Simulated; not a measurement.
# What BeTe (model cell, started as NiAs type) distorts into, part 3 of 3

Aim: this structure of BeTe (model cell, started as NiAs type) is to be tested for unstable modes, and one is followed downhill.

DFT PBEsol, scalar-relativistic, plane waves, PAW; PAW set soft_1.

So far. Step 5 (Energy along the mode, all amplitudes (two of the runs …): The lowest of the steps tried is at 0.45 Å, 27.6 meV/atom below the parent; the bottom of the well need not coincide with a step. Step 7 (The new phase in its own primitive cell): The largest force component left is 0.35 meV/Å and the pressure is 0.001 GPa, within the tolerances set. The cell now holds 27.13 Å³/atom. The relaxed cell has a = 3.992, c = 7.864 Å (conventional setting).

The structure was built from a prototype and need not be the compound's stable phase.

### Step 8. Modes of the new phase, k-mesh 9×9×4, occupations fixed

A relaxed structure may still be a saddle point, so its zone-centre modes are computed. The response to a homogeneous field gives the Born charges and the dielectric tensor, and its change with displacement the Raman tensors.

input.yaml

```yaml
crystal:
  lattice:
    - [3.9918108551, 0.0, 0.0]
    - [-1.9959054276, 3.4570096076, 0.0]
    - [0.0, 0.0, 7.8638019262]
  atoms:
    - { symbol: Be, position: [0.0, 0.0, 0.1491136216] }
    - { symbol: Be, position: [0.0, 0.0, 0.6491136216] }
    - { symbol: Te, position: [0.3333333333, 0.6666666667, 0.1709328194] }
    - { symbol: Te, position: [0.6666666667, 0.3333333333, 0.6709328194] }
kpoints:
  mp_grid: { grid: [9, 9, 4] }
hamiltonian:
  xc: pbesol
  pseudopotentials: { kind: paw, paw: { folder: soft_1 }, xc_functional: pbe }
scf:
  occupations: { method: fixed }
output:
  eigenvalues: true
phonons:
  method: dfpt
  dielectric: true
  rigid_motions: translations
  raman: true
```

The run is started by

```sh
$ dft run input.yaml --threads 4 --pin off --max-ram 10240MiB --backend cpu --events-out ev --progress --plain --runs-dir out
```

Numbers of over 12 decimals in the logs are rounded to 6 here.

The log of the run:

```text
[...]
Crystal: 4 atoms, lattice volume = 108.518 Å³
Basis set: ecut = 420 eV, 2151 PW (Γ), exchange–correlation on 54×54×108 points (8 copies of the dense FFT grid, shifted against one another)
Bands: 22, of which v1, the nominal top of the filled ones, is band 18 counted from 1 (17 counted from 0)
Symmetry: 12 space group operations
k-points: 95 of 324 (irreducible under 2 space group operations, time reversal used)
[...]
SCF iter   1: F=—  HF=-13984.351010 eV  |F-HF|=—  |Δ(HF+E_count)|=         —  Δρ=2.86e-2  dr2=9.16e-1  ethr=3.10e-3  ⟨swp⟩=5.1  Hψ=9266  notcnv=0  defer=137
[...]
SCF iter  10: F=-13984.108268 eV  HF=-13984.108268 eV  |F-HF|=5.46e-12  |Δ(HF+E_count)|=  2.13e-10  Δρ=4.72e-8  dr2=3.11e-12  ethr=1.00e-12  ⟨swp⟩=11.2  Hψ=13899  notcnv=0
SCF 1 converged in 10 iterations: F = -13984.108268 eV  dr2 = 3.11e-12
[...]
NSCF: frozen V_eff on 4 k-points
DFPT response loops at Γ: preconditioner auto → Resta (q_TF=auto, 2.270 Å⁻¹)  ε∞=6.1 (no band partly filled); β = 1.00, the filter's whole step (`scf.mixing.beta` (0.50) is not read by the response loops at its default; to damp them type it under 1.00, their step now; it binds the ground state too); Broyden in place of MSR1
── the response to a field inside a basis, on 12×12×6 k-points: an SCF that follows is theirs, and a resumed run solves both again ──
Bands: 19, of which v1, the nominal top of the filled ones, is band 18 counted from 1 (17 counted from 0)
k-points: 126
[...]
Eigensolver: Dense (126 Hₖ)
SCF iter   1: F=—  HF=-13984.092736 eV  |F-HF|=—  |Δ(HF+E_count)|=         —  Δρ=9.26e-5  dr2=2.21e-6  ethr=1.00e-1
[...]
SCF iter   6: F=-13984.092741 eV  HF=-13984.092741 eV  |F-HF|=3.64e-12  |Δ(HF+E_count)|=  7.82e-11  Δρ=6.75e-8  dr2=6.66e-12  ethr=1.00e-12
SCF 1 converged in 6 iterations: F = -13984.092741 eV  dr2 = 6.66e-12
[...]
SCF converged after 10 iterations
Free energy (F): -13984.108268 eV
[...]
Internal energy: -13984.108268 eV  (E = F + TS)
E sigma→0 (E₀):  -13984.108268 eV
Fermi energy:    4.568737 eV
[...]
--- Band table (eV; the first three rows and the last of 95) ---
  k-point 0: bands = [... 14 lower, 4.0104, 4.0104, 4.0174, 4.0174, 7.8378, 8.6844, 9.2941, 9.2941]
  k-point 1: bands = [... 14 lower, 4.0121, 4.0121, 4.0170, 4.0170, 8.2029, 8.6587, 9.2995, 9.2995]
  k-point 2: bands = [... 14 lower, 4.0152, 4.0152, 4.0152, 4.0152, 8.5435, 8.5435, 9.3295, 9.3295]
  k-point 94: bands = [... 14 lower, 1.9077, 1.9077, 3.7833, 3.7833, 7.9891, 7.9891, 10.0796, 10.0796]
--- Phonons (Γ-DFPT): 4 representative perturbations + reference, on 95 of 324 k-points (Σ response iterations 12) ---
  k mesh reduced under 2 symmetry operations, with k and −k counted as one. Each operation leaves every solved perturbation unchanged. A smaller set is not considered because the run solves the response to a homogeneous field
  ASR residual: 2.930e-5 → 0.000e0 eV/Å²; symmetrization residual: 2.546e-6 eV/Å²
  ASR residual per site (eV/Å²): 2.86e-5 2.86e-5 2.93e-5 2.93e-5
[...]
ε∞ (high-frequency dielectric tensor):
        7.381373     0.000000     0.000000
       -0.000000     7.381373     0.000000
        0.000000    -0.000000     4.429836
  ε⁰ (static dielectric tensor: ions relaxed, cell fixed):
        8.596661    -0.000000     0.000000
       -0.000000     8.596661    -0.000000
        0.000000    -0.000000     8.962287
  ε⁰ − ε∞ (ionic part):
        1.215288    -0.000000     0.000000
       -0.000000     1.215288    -0.000000
        0.000000    -0.000000     4.532451
  softest optical mode at Γ: 19.39 cm⁻¹; the repairs (sum rule, projections) moved no ω² at Γ by more than (1.34 cm⁻¹)²
  Born effective charges Z* (e; rows j = field, columns β = displacement):
    site 0:
         1.96207   -0.00000   -0.00000
         0.00000    1.96207    0.00000
        -0.00000    0.00000    0.41327
    site 1:
         1.96207   -0.00000    0.00000
         0.00000    1.96207   -0.00000
         0.00000   -0.00000    0.41327
    site 2:
        -1.96207    0.00000   -0.00000
        -0.00000   -1.96207    0.00000
        -0.00000    0.00000   -0.41327
    site 3:
        -1.96207    0.00000    0.00000
        -0.00000   -1.96207   -0.00000
         0.00000   -0.00000   -0.41327
  Z* charge neutrality: 8.763e-3 e pre-enforcement
  solved inside a basis spanned on kpoints, on 12×12×6 k-points transformed towards the longest dipole: ε∞ is read to err by 3.1e-2, Z* by 2.0e-2 e (field_mesh: kpoints solves on kpoints); Z* is corrected for what the basis lacks
  Raman tensors (in the event stream and the table raman_tensors.tsv): an entry may err by 2.4e-1 Å², one of the second-order susceptibility by 1.0e0 pm/V (basis, points and sum rule); their sum over the sites missed zero by 1.972e-4 Å² ahead of its enforcement
  optical modes at Γ without the LO–TO term, one row a degenerate level:
      ω (cm⁻¹)  modes    IR ((D/Å)²/amu)  static Raman (Å⁴/amu)  depolarisation
         19.39      2             0.0000                 5.2700           0.750
         40.68      1             0.0000                 0.0000               —
         63.72      1             0.9362                53.8742           0.203
         86.13      1             0.0000                 0.0000               —
        584.19      2            42.2047                 3.8178           0.750
        585.80      2             0.0000               192.8583           0.750
  optical modes at Γ + LO–TO along q̂ = [1.0000, 0.0000, 0.0000]:
      ω (cm⁻¹)  modes    IR ((D/Å)²/amu)  static Raman (Å⁴/amu)  depolarisation
         19.39      2             0.0000                 5.2700           0.750
         40.68      1             0.0000                 0.0000               —
         63.72      1             0.9362                53.8742           0.203
         86.13      1             0.0000                 0.0000               —
        584.19      1            21.1023                 1.9089           0.750
        585.80      2             0.0000               192.8583           0.750
        630.45      1            21.1023                 4.9220           0.750
  optical modes at Γ + LO–TO along q̂ = [0.0000, 1.0000, 0.0000]:
      ω (cm⁻¹)  modes    IR ((D/Å)²/amu)  static Raman (Å⁴/amu)  depolarisation
         19.39      2             0.0000                 5.2700           0.750
         40.68      1             0.0000                 0.0000               —
         63.72      1             0.9362                53.8742           0.203
         86.13      1             0.0000                 0.0000               —
        584.19      1            21.1023                 1.9089           0.750
        585.80      2             0.0000               192.8583           0.750
        630.45      1            21.1023                 4.9220           0.750
  optical modes at Γ + LO–TO along q̂ = [0.0000, 0.0000, 1.0000]:
      ω (cm⁻¹)  modes    IR ((D/Å)²/amu)  static Raman (Å⁴/amu)  depolarisation
         19.39      2             0.0000                 5.2700           0.750
         40.68      1             0.0000                 0.0000               —
         86.13      1             0.0000                 0.0000               —
         90.63      1             0.9362                43.9515           0.162
        584.19      2            42.2047                 3.8178           0.750
        585.80      2             0.0000               192.8583           0.750
```

Elapsed: 7.3 min, on 4 threads of Arm Neoverse V1, shared host; peak memory 2.3 GiB.

This step gave:

- sum-rule residual before enforcement: 2.93e-5 eV/Å²
- miss of the charge sum rule: 0.008763 e
- estimated error of the dielectric tensor: 0.03081
- estimated error of the Born charges: 0.01990 e
- point group: 6mm
- highest optical mode at the zone centre (no LO-TO term): 585.8 cm⁻¹
- lowest optical zone-centre mode: 19.39 cm⁻¹
- mean high-frequency dielectric constant: 6.398
- largest Born charge (third of the trace): 1.446 e
- mean static dielectric constant: 8.719
- top of the zone-centre spectrum with the field: 630.5 cm⁻¹

Patterns of degenerate modes are one choice out of their space. Modes at Γ, with each element's share of the kinetic energy:

| mode | frequency (cm⁻¹) | symmetry | Be % | Te % |
| --- | --- | --- | --- | --- |
| 1 | 0.0 | acoustic | 7 | 93 |
| 2 | 0.0 | acoustic | 7 | 93 |
| 3 | 0.0 | acoustic | 7 | 93 |
| 4 | 19.4 | E2 | 7 | 93 |
| 5 | 19.4 | E2 | 7 | 93 |
| 6 | 40.7 | B1 | 1 | 99 |
| 7 | 63.7 | A1 | 93 | 7 |
| 8 | 86.1 | B1 | 99 | 1 |
| 9 | 584.2 | E1 | 93 | 7 |
| 10 | 584.2 | E1 | 93 | 7 |
| 11 | 585.8 | E2 | 93 | 7 |
| 12 | 585.8 | E2 | 93 | 7 |

Displacements in mode 5 (19.4 cm⁻¹), the largest set to 1:
```
Be1  1.00  0.36  0.00
Be2 -1.00 -0.36  0.00
Te3  0.98  0.35  0.00
Te4 -0.98 -0.35  0.00
```

Displacements in mode 11 (585.8 cm⁻¹), the largest set to 1:
```
Be1  0.00  1.00  0.00
Be2  0.00 -1.00  0.00
Te3  0.00 -0.07  0.00
Te4  0.00  0.07  0.00
```

Optical modes at the zone centre, without and with the macroscopic field of the longitudinal modes; each column is sorted by frequency, so a row need not hold one and the same mode. Modes with and without the field, by row:

| rank among optical modes | no field (cm⁻¹) | q along (1, 0, 0) (cm⁻¹) | q along (0, 0, 1) (cm⁻¹) |
| --- | --- | --- | --- |
| 1 | 19.4 | 19.4 | 19.4 |
| 2 | 19.4 | 19.4 | 19.4 |
| 3 | 40.7 | 40.7 | 40.7 |
| 4 | 63.7 | 63.7 | 86.1 |
| 5 | 86.1 | 86.1 | 90.6 |
| 6 | 584.2 | 584.2 | 584.2 |
| 7 | 584.2 | 585.8 | 584.2 |
| 8 | 585.8 | 585.8 | 585.8 |
| 9 | 585.8 | 630.5 | 585.8 |

Born charge (rows field, columns displacement) (e), principal values of the symmetric part by kind of site:

| atom | atoms with these values | low | middle | high | mean |
| --- | --- | --- | --- | --- | --- |
| Be1 | 2 | 0.41 | 1.96 | 1.96 | 1.45 |
| Te3 | 2 | -1.96 | -1.96 | -0.41 | -1.45 |

In full for Be1:

```
1.96 0.00 0.00
0.00 1.96 0.00
0.00 0.00 0.41
```

High-frequency dielectric tensor:

```
7.38 0.00 0.00
0.00 7.38 0.00
0.00 0.00 4.43
```

Static dielectric tensor (ions relaxed, fixed cell):

```
8.60 0.00 0.00
0.00 8.60 0.00
0.00 0.00 8.96
```

Transverse modes. Infrared lines, with heights relative to the strongest:

| position (cm⁻¹) | relative intensity |
| --- | --- |
| 19 | 0.0 |
| 41 | 0.0 |
| 64 | 2.2 |
| 86 | 0.0 |
| 584 | 100 |
| 586 | 0.0 |

Activity x (w_L - w)^4 (n + 1)/w, 532 nm, 300 K; the tensors are static ones, while 532 nm light lies above the computed direct gap, where resonance would change the heights; modes without the macroscopic field alone. Raman lines, with heights relative to the strongest:

| position (cm⁻¹) | relative intensity |
| --- | --- |
| 19 | 96 |
| 41 | 0.0 |
| 64 | 100 |
| 86 | 0.0 |
| 584 | 0.2 |
| 586 | 10 |

Before it was imposed, the acoustic sum rule was missed by 2.9e-5 eV/Å² and the charge sum rule by 0.0088 e. Small misses are needed for a sound result but don't prove that mesh and cutoff are converged. The lowest optical mode is real, 19.4 cm⁻¹.

### Step 9. Outcome

```json
{
 "unstable mode of the parent": "q = (0, 0, 0), 178i cm⁻¹",
 "depth at the lowest point sampled": "27.6 meV/atom",
 "largest atomic shift at that point": "0.45 Å",
 "space group reached (within 0.01 Å)": "P6_3mc",
 "energy gained over the parent (first relaxation, on the mesh of the frozen mode)": "129 meV/atom",
 "volume per atom, phase reached": "27.1 Å³",
 "gap on the k-mesh, phase reached": "1.60 eV",
 "lowest optical zone-centre mode, phase reached": "19.4 cm⁻¹",
 "highest optical mode at the zone centre (no LO-TO term), phase reached": "586 cm⁻¹"
}
```

In words: Along this mode the structure falls into P6_3mc, 129 meV/atom below the parent. At the parent's cell the well is 27.63 meV/atom deep on the steps tried, with its lowest point at a shift of 0.45 Å. Relaxing atoms and cell changes the gain by +101.67 meV/atom against the lowest step (energies at zero smearing). Most of the total comes from this relaxation. The new phase has no imaginary mode at the zone centre of its cell; other wavevectors were not checked. Each path keeps the symmetry of its pattern, so a lower phase may lie along a pattern not tried. With no gap, or one that is small against the smearing, the frequencies hang on the k mesh and the smearing, most of all near Kohn anomalies. Spin-orbit coupling is left out, which can matter for the heavy elements here. The PAW files were made for PBE and serve the other functionals too. A phonon run warned that its eigensolver left some bands unconverged in a pass. The starting cell was built on a prototype and not taken from a measurement, so the phase need not exist.

[Logs are printed without paths, hosts, clocks, repeated set-up lines and the standing remarks that a program may print on its own settings, such as how far it seeks lower states.]

[Hosts, paths, dates, database ids (printed as entryN), source tags and the programs' standing remarks are cut or masked in the printed files.]
